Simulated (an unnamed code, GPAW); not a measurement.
# A 13-layer slab of Nb(111): work function by functional and basis, part 2 of 5

Aim: the work function of both faces of a 13-layer slab of Nb(111), and its spread over functionals and bases.

GPAW 26.7.0 and the unnamed code; unnamed-code plane waves; slab in vacuum with a dipole correction, relaxation (the session's first sound run).

So far: The structure; Relaxing the atoms.

### 2. Relaxing the atoms (continued)

Table of valence density, planar mean by z:

```
z (Å)  valence density, planar mean (e/Å³)
  2.5                               3.4e-5
  3.0                               9.9e-5
  3.5                               2.9e-4
  4.0                               8.4e-4
  4.5                              0.00241
  5.0                              0.00702
  5.5                               0.0204
  6.0                               0.0749
  6.5                                0.348
  7.0                                0.622
  7.5                                0.704
  8.0                                0.713
  8.5                                0.735
  9.0                                0.715
  9.5                                0.727
 10.0                                0.721
 10.5                                0.727
 11.0                                0.720
 11.5                                0.722
 12.0                                0.711
 12.5                                0.711
 13.0                                0.728
 13.5                                0.725
 14.0                                0.726
 14.5                                0.723
 15.0                                0.756
 15.5                                0.714
 16.0                                0.645
 16.5                                0.717
 17.0                                0.852
 17.5                                0.866
 18.0                                0.827
 18.5                                0.486
 19.0                                0.127
 19.5                               0.0321
 20.0                               0.0110
 20.5                              0.00371
 21.0                              0.00126
 21.5                               4.2e-4
 22.0                               1.4e-4
 22.5                               4.7e-5
```

The relaxation lowered the energy of the cell by 0.343 eV.

### 3. Plane waves, PBE

With the geometry fixed, the planar mean of the potential gives the vacuum level on each side.

This step: GPAW, PAW setups; slab in vacuum (GPAW 26.7.0).

The input, run.py:

```python
import json
import numpy as np
from ase import Atoms
from gpaw import GPAW, PW

slab = Atoms(
    ['Nb', 'Nb', 'Nb', 'Nb', 'Nb', 'Nb', 'Nb', 'Nb', 'Nb', 'Nb', 'Nb', 'Nb', 'Nb'],
    positions=[
        [0.00000, 0.00000, 7.00000],
        [2.33345, 1.34722, 7.95263],
        [4.66690, 2.69444, 8.90526],
        [0.00000, 0.00000, 9.85788],
        [2.33345, 1.34722, 10.81051],
        [4.66690, 2.69444, 11.76314],
        [0.00000, 0.00000, 12.73969],
        [2.33345, 1.34722, 13.68280],
        [4.66690, 2.69444, 14.64169],
        [-0.00000, 0.00000, 15.54767],
        [2.33345, 1.34722, 16.62663],
        [4.66690, 2.69444, 17.44720],
        [-0.00000, 0.00000, 18.13491]],
    cell=[[4.6669, 0.0, 0.0], [2.33345, 4.04166, 0.0], [0.0, 0.0, 25.43154]],
    pbc=[True, True, False])

slab.calc = GPAW(mode=PW(400), xc='PBE', kpts={'size': (8, 8, 1), 'gamma': True},
                 occupations={'name': 'fermi-dirac', 'width': 0.1}, nbands='160%',
                 convergence={'density': 1e-05}, maxiter=200,
                 poissonsolver={'dipolelayer': 'xy'},
                 symmetry={'tolerance': 1e-3}, txt='slab.txt')
result = {}
energy = slab.get_potential_energy()
fermi = slab.calc.get_fermi_level()
v = slab.calc.get_electrostatic_potential().mean((0, 1)) - fermi
n = slab.calc.get_pseudo_density().mean((0, 1))
L = slab.cell[2, 2]
z = np.arange(len(v)) * L / len(v)
low, high = slab.positions[:, 2].min(), slab.positions[:, 2].max()
below, above = np.interp([low - 4.8, high + 4.8], z, v)
slopes = [np.interp(x, z, np.gradient(v, z)) for x in (low - 4.8, high + 4.8)]
eps = np.array([[slab.calc.get_eigenvalues(k, s) for k in range(len(slab.calc.get_ibz_k_points()))]
                for s in range(slab.calc.get_number_of_spins())]) - fermi
top, bottom = eps[eps < 0].max(), eps[eps > 0].min()
dipole = slab.get_dipole_moment()[2]
print(f'energy {energy:.4f} eV, Fermi level {fermi:.4f} eV, dipole {dipole:.5f} e A')
print(f'potential 4.8 A off the faces, from the Fermi level: lower {below:.4f} eV, upper {above:.4f} eV')
print(f'slope of the potential there: lower {slopes[0]:.5f}, upper {slopes[1]:.5f} eV/A')
print(f'nearest levels on the mesh: {top:.4f} and {bottom:.4f} eV')
print('magnetic moment', round(slab.get_magnetic_moment(), 3))
result.update(energy=energy, fermi=fermi, dipole=dipole, below=below, above=above, slopes=slopes, edges=[top, bottom],
              z=z.tolist(), v=v.tolist(), n=n.tolist(), positions=slab.positions.tolist(),
              forces=slab.get_forces(apply_constraint=False).tolist(), moments=slab.get_magnetic_moments().tolist())
json.dump(result, open('result.json', 'w'))
```

Run with:

```
OMP_NUM_THREADS=1 OPENBLAS_NUM_THREADS=1 python run.py
```

Numbers of over 12 decimals in the logs are rounded to 6 here.

The log of the run:

```text
energy -128.4607 eV, Fermi level 3.8199 eV, dipole -0.04234 e A
potential 4.8 A off the faces, from the Fermi level: lower 3.3957 eV, upper 3.8012 eV
slope of the potential there: lower -0.00160, upper 0.00157 eV/A
nearest levels on the mesh: -0.0025 and 0.0182 eV
magnetic moment 0.0
```

Numbers from this step:

| Property | Result |
| --- | --- |
| dipole along the normal | -0.04234 e·Å |
| levels nearest the Fermi level on the mesh | -0.002482, 0.01822 eV from the Fermi level |
| upper work function | 3.801 eV |
| lower work function | 3.396 eV |

The electrostatic potential energy of an electron (without an applied field's), less the Fermi level, planar mean oscillates, so the rows of the table below give means over windows of 1 Å about each position, cut where the curve ends. Its maxima inside the range that stand out by 2 % of the span (Å: eV): 8.5: -10.8, 9.4: -10.9, 10.4: -10.8, 11.3: -10.8, 12.3: -10.5, 13.2: -10.9, 14.2: -10.8, 15.2: -11.3, 16.1: -9.14. Its minima: 7.9: -12.0, 8.9: -12.1, 9.9: -12.0, 10.8: -12.0, 11.8: -11.9, 12.7: -12.0, 13.7: -12.1, 14.6: -12.3, 15.5: -11.8, 17.6: -15.4.

Electrostatic potential energy of an electron (without an applied field's), less the Fermi level, planar mean against z; means over each step:

```
z (Å)  electrostatic potential energy of an electron (without an applied field's), less the Fermi level, planar mean (eV)
    0                                                                                                                3.47
    1                                                                                                                3.40
    2                                                                                                                3.40
    3                                                                                                                3.39
    4                                                                                                                3.36
    5                                                                                                                3.06
    6                                                                                                               0.455
    7                                                                                                               -9.04
    8                                                                                                               -11.3
    9                                                                                                               -11.4
   10                                                                                                               -11.4
   11                                                                                                               -11.4
   12                                                                                                               -11.2
   13                                                                                                               -11.4
   14                                                                                                               -11.5
   15                                                                                                               -11.8
   16                                                                                                               -10.3
   17                                                                                                               -13.5
   18                                                                                                               -12.9
   19                                                                                                              -0.703
   20                                                                                                                3.29
   21                                                                                                                3.74
   22                                                                                                                3.80
   23                                                                                                                3.80
   24                                                                                                                3.80
   25                                                                                                                3.78
```

The pseudo valence density, planar mean oscillates, so the rows of the table below give means over windows of 1 Å about each position, cut where the curve ends. Its maxima inside the range that stand out by 2 % of the span (Å: e/Å³): 7.0: 0.732, 8.1: 0.798, 8.9: 0.821, 10.0: 0.802, 10.8: 0.823, 11.7: 0.795, 12.7: 0.817, 13.8: 0.805, 14.6: 0.829, 15.5: 0.807, 16.7: 0.844, 17.4: 0.912. Its minima: 7.4: 0.598, 8.5: 0.636, 9.3: 0.629, 10.4: 0.631, 11.2: 0.629, 12.3: 0.610, 13.1: 0.642, 14.2: 0.626, 15.0: 0.662, 16.1: 0.542, 17.0: 0.775.

Pseudo valence density, planar mean against z; means over each step:

```
z (Å)  pseudo valence density, planar mean (e/Å³)
    2                                      1.4e-5
    3                                      1.2e-4
    4                                     0.00103
    5                                     0.00851
    6                                       0.105
    7                                       0.597
    8                                       0.714
    9                                       0.719
   10                                       0.724
   11                                       0.721
   12                                       0.710
   13                                       0.727
   14                                       0.725
   15                                       0.744
   16                                       0.669
   17                                       0.830
   18                                       0.785
   19                                       0.165
   20                                      0.0133
   21                                     0.00157
   22                                      1.8e-4
   23                                      1.9e-5
```

Force by atom:

```
atom  x (eV/Å)  y (eV/Å)  z (eV/Å)  size
 Nb1      0.00      0.00      1.76  1.76
 Nb2      0.00      0.00      0.14  0.14
 Nb3      0.00      0.00     -1.19  1.19
 Nb4      0.00      0.00     -0.59  0.59
 Nb5      0.00      0.00     -0.32  0.32
 Nb6      0.00      0.00      0.27  0.27
 Nb7      0.00      0.00     -0.01  0.01
 Nb8      0.00      0.00      0.01  0.01
 Nb9      0.00      0.00      0.01  0.01
Nb10      0.00      0.00      0.00  0.00
Nb11      0.00      0.00     -0.01  0.01
Nb12      0.00      0.00     -0.03  0.03
Nb13      0.00      0.00     -0.04  0.04
```

The potential is flat to 0.002 eV/Å where it is read, so the vacuum is wide enough. The geometry is the other program's minimum; here the largest force on a free atom is 0.042 eV/Å.

### 4. Self-consistent run: xc = "RPBE"

The same geometry under RPBE, to see how far the functional moves the levels against the vacuum.

Changes to run.py since step 3:

```diff
@@ -24,3 +24,3 @@
 
-slab.calc = GPAW(mode=PW(400), xc='PBE', kpts={'size': (8, 8, 1), 'gamma': True},
+slab.calc = GPAW(mode=PW(400), xc='RPBE', kpts={'size': (8, 8, 1), 'gamma': True},
                  occupations={'name': 'fermi-dirac', 'width': 0.1}, nbands='160%',
```

The log of the run:

```text
energy -122.0919 eV, Fermi level 3.9297 eV, dipole -0.04285 e A
potential 4.8 A off the faces, from the Fermi level: lower 3.2462 eV, upper 3.6566 eV
slope of the potential there: lower -0.00190, upper 0.00185 eV/A
nearest levels on the mesh: -0.0028 and 0.0176 eV
magnetic moment 0.0
```

This step gave:

```yaml
dipole_along_the_normal: -0.04285 e·Å
levels_nearest_the_fermi_level_on_the_mesh: -0.002760, 0.01757 eV from the Fermi level
upper_work_function: 3.657 eV
lower_work_function: 3.246 eV
```

Table of electrostatic potential energy of an electron (without an applied field's), less the Fermi level, planar mean by z:

z (Å), electrostatic potential energy of an electron (without an applied field's), less the Fermi level, planar mean (eV) and a bar from the least value:
```
      0.0        3.5 ##############################
      0.5        3.2 #############################
      1.0        3.2 #############################
      1.5        3.2 #############################
      2.0        3.2 #############################
      2.5        3.2 #############################
      3.0        3.2 #############################
      3.5        3.2 #############################
      4.0        3.2 #############################
      4.5        3.1 #############################
      5.0        3.0 #############################
      5.5        2.4 ############################
      6.0        0.9 ##########################
      6.5       -3.9 ##################
      7.0      -10.4 ########
      7.5      -10.7 #######
      8.0      -12.0 #####
      8.5      -10.9 #######
      9.0      -12.0 #####
      9.5      -11.1 #######
     10.0      -11.8 ######
     10.5      -11.2 #######
     11.0      -11.7 ######
     11.5      -11.3 ######
     12.0      -11.3 ######
     12.5      -11.3 ######
     13.0      -11.4 ######
     13.5      -11.8 ######
     14.0      -11.2 #######
     14.5      -12.0 #####
     15.0      -11.6 ######
     15.5      -11.8 ######
     16.0       -9.3 ##########
     16.5      -11.7 ######
     17.0      -13.4 ###
     17.5      -15.4 
     18.0      -14.1 ##
     18.5       -6.9 #############
     19.0        0.0 ########################
     19.5        2.4 ############################
     20.0        3.2 #############################
     20.5        3.5 ##############################
     21.0        3.6 ##############################
     21.5        3.6 ##############################
     22.0        3.7 ##############################
     22.5        3.7 ##############################
     23.0        3.7 ##############################
     23.5        3.7 ##############################
     24.0        3.7 ##############################
     24.5        3.7 ##############################
     25.0        3.7 ##############################
```

The pseudo valence density, planar mean oscillates, so the rows of the table below give means over windows of 1 Å about each position, cut where the curve ends. Its maxima inside the range that stand out by 2 % of the span (Å: e/Å³): 7.0: 0.733, 8.1: 0.798, 8.9: 0.821, 10.0: 0.802, 10.8: 0.822, 11.7: 0.795, 12.7: 0.817, 13.8: 0.805, 14.6: 0.829, 15.5: 0.807, 16.7: 0.844, 17.4: 0.912. Its minima: 7.4: 0.598, 8.5: 0.636, 9.3: 0.629, 10.4: 0.632, 11.2: 0.629, 12.3: 0.610, 13.1: 0.642, 14.2: 0.626, 15.0: 0.663, 16.1: 0.542, 17.0: 0.776.

The pseudo valence density, planar mean by z; means over each step:

```
z (Å)  pseudo valence density, planar mean (e/Å³)
    2                                      1.7e-5
    3                                      1.4e-4
    4                                     0.00103
    5                                     0.00831
    6                                       0.105
    7                                       0.597
    8                                       0.714
    9                                       0.719
   10                                       0.724
   11                                       0.721
   12                                       0.710
   13                                       0.727
   14                                       0.725
   15                                       0.744
   16                                       0.669
   17                                       0.830
   18                                       0.785
   19                                       0.165
   20                                      0.0130
   21                                     0.00156
   22                                      1.9e-4
   23                                      2.2e-5
```

Force by atom:

```
atom  x (eV/Å)  y (eV/Å)  z (eV/Å)  size
 Nb1      0.00      0.00      1.53  1.53
 Nb2      0.00      0.00      0.06  0.06
 Nb3      0.00      0.00     -1.25  1.25
 Nb4      0.00      0.00     -0.59  0.59
 Nb5      0.00      0.00     -0.32  0.32
 Nb6      0.00      0.00      0.28  0.28
 Nb7      0.00      0.00     -0.02  0.02
 Nb8      0.00      0.00      0.01  0.01
 Nb9      0.00      0.00      0.01  0.01
Nb10      0.00      0.00     -0.03  0.03
Nb11      0.00      0.00      0.02  0.02
Nb12      0.00      0.00      0.08  0.08
Nb13      0.00      0.00      0.22  0.22
```

The upper face's work function is 3.657 eV, against 3.801 eV in the first plane-wave PBE run at this geometry.

[end of part 2 of 5]

[Logs are printed without paths, hosts, clocks, repeated set-up lines and the standing remarks that a program may print on its own settings, such as how far it seeks lower states.]

[Hosts, paths, dates, database ids (printed as entryN), source tags and the programs' standing remarks are cut or masked in the printed files.]
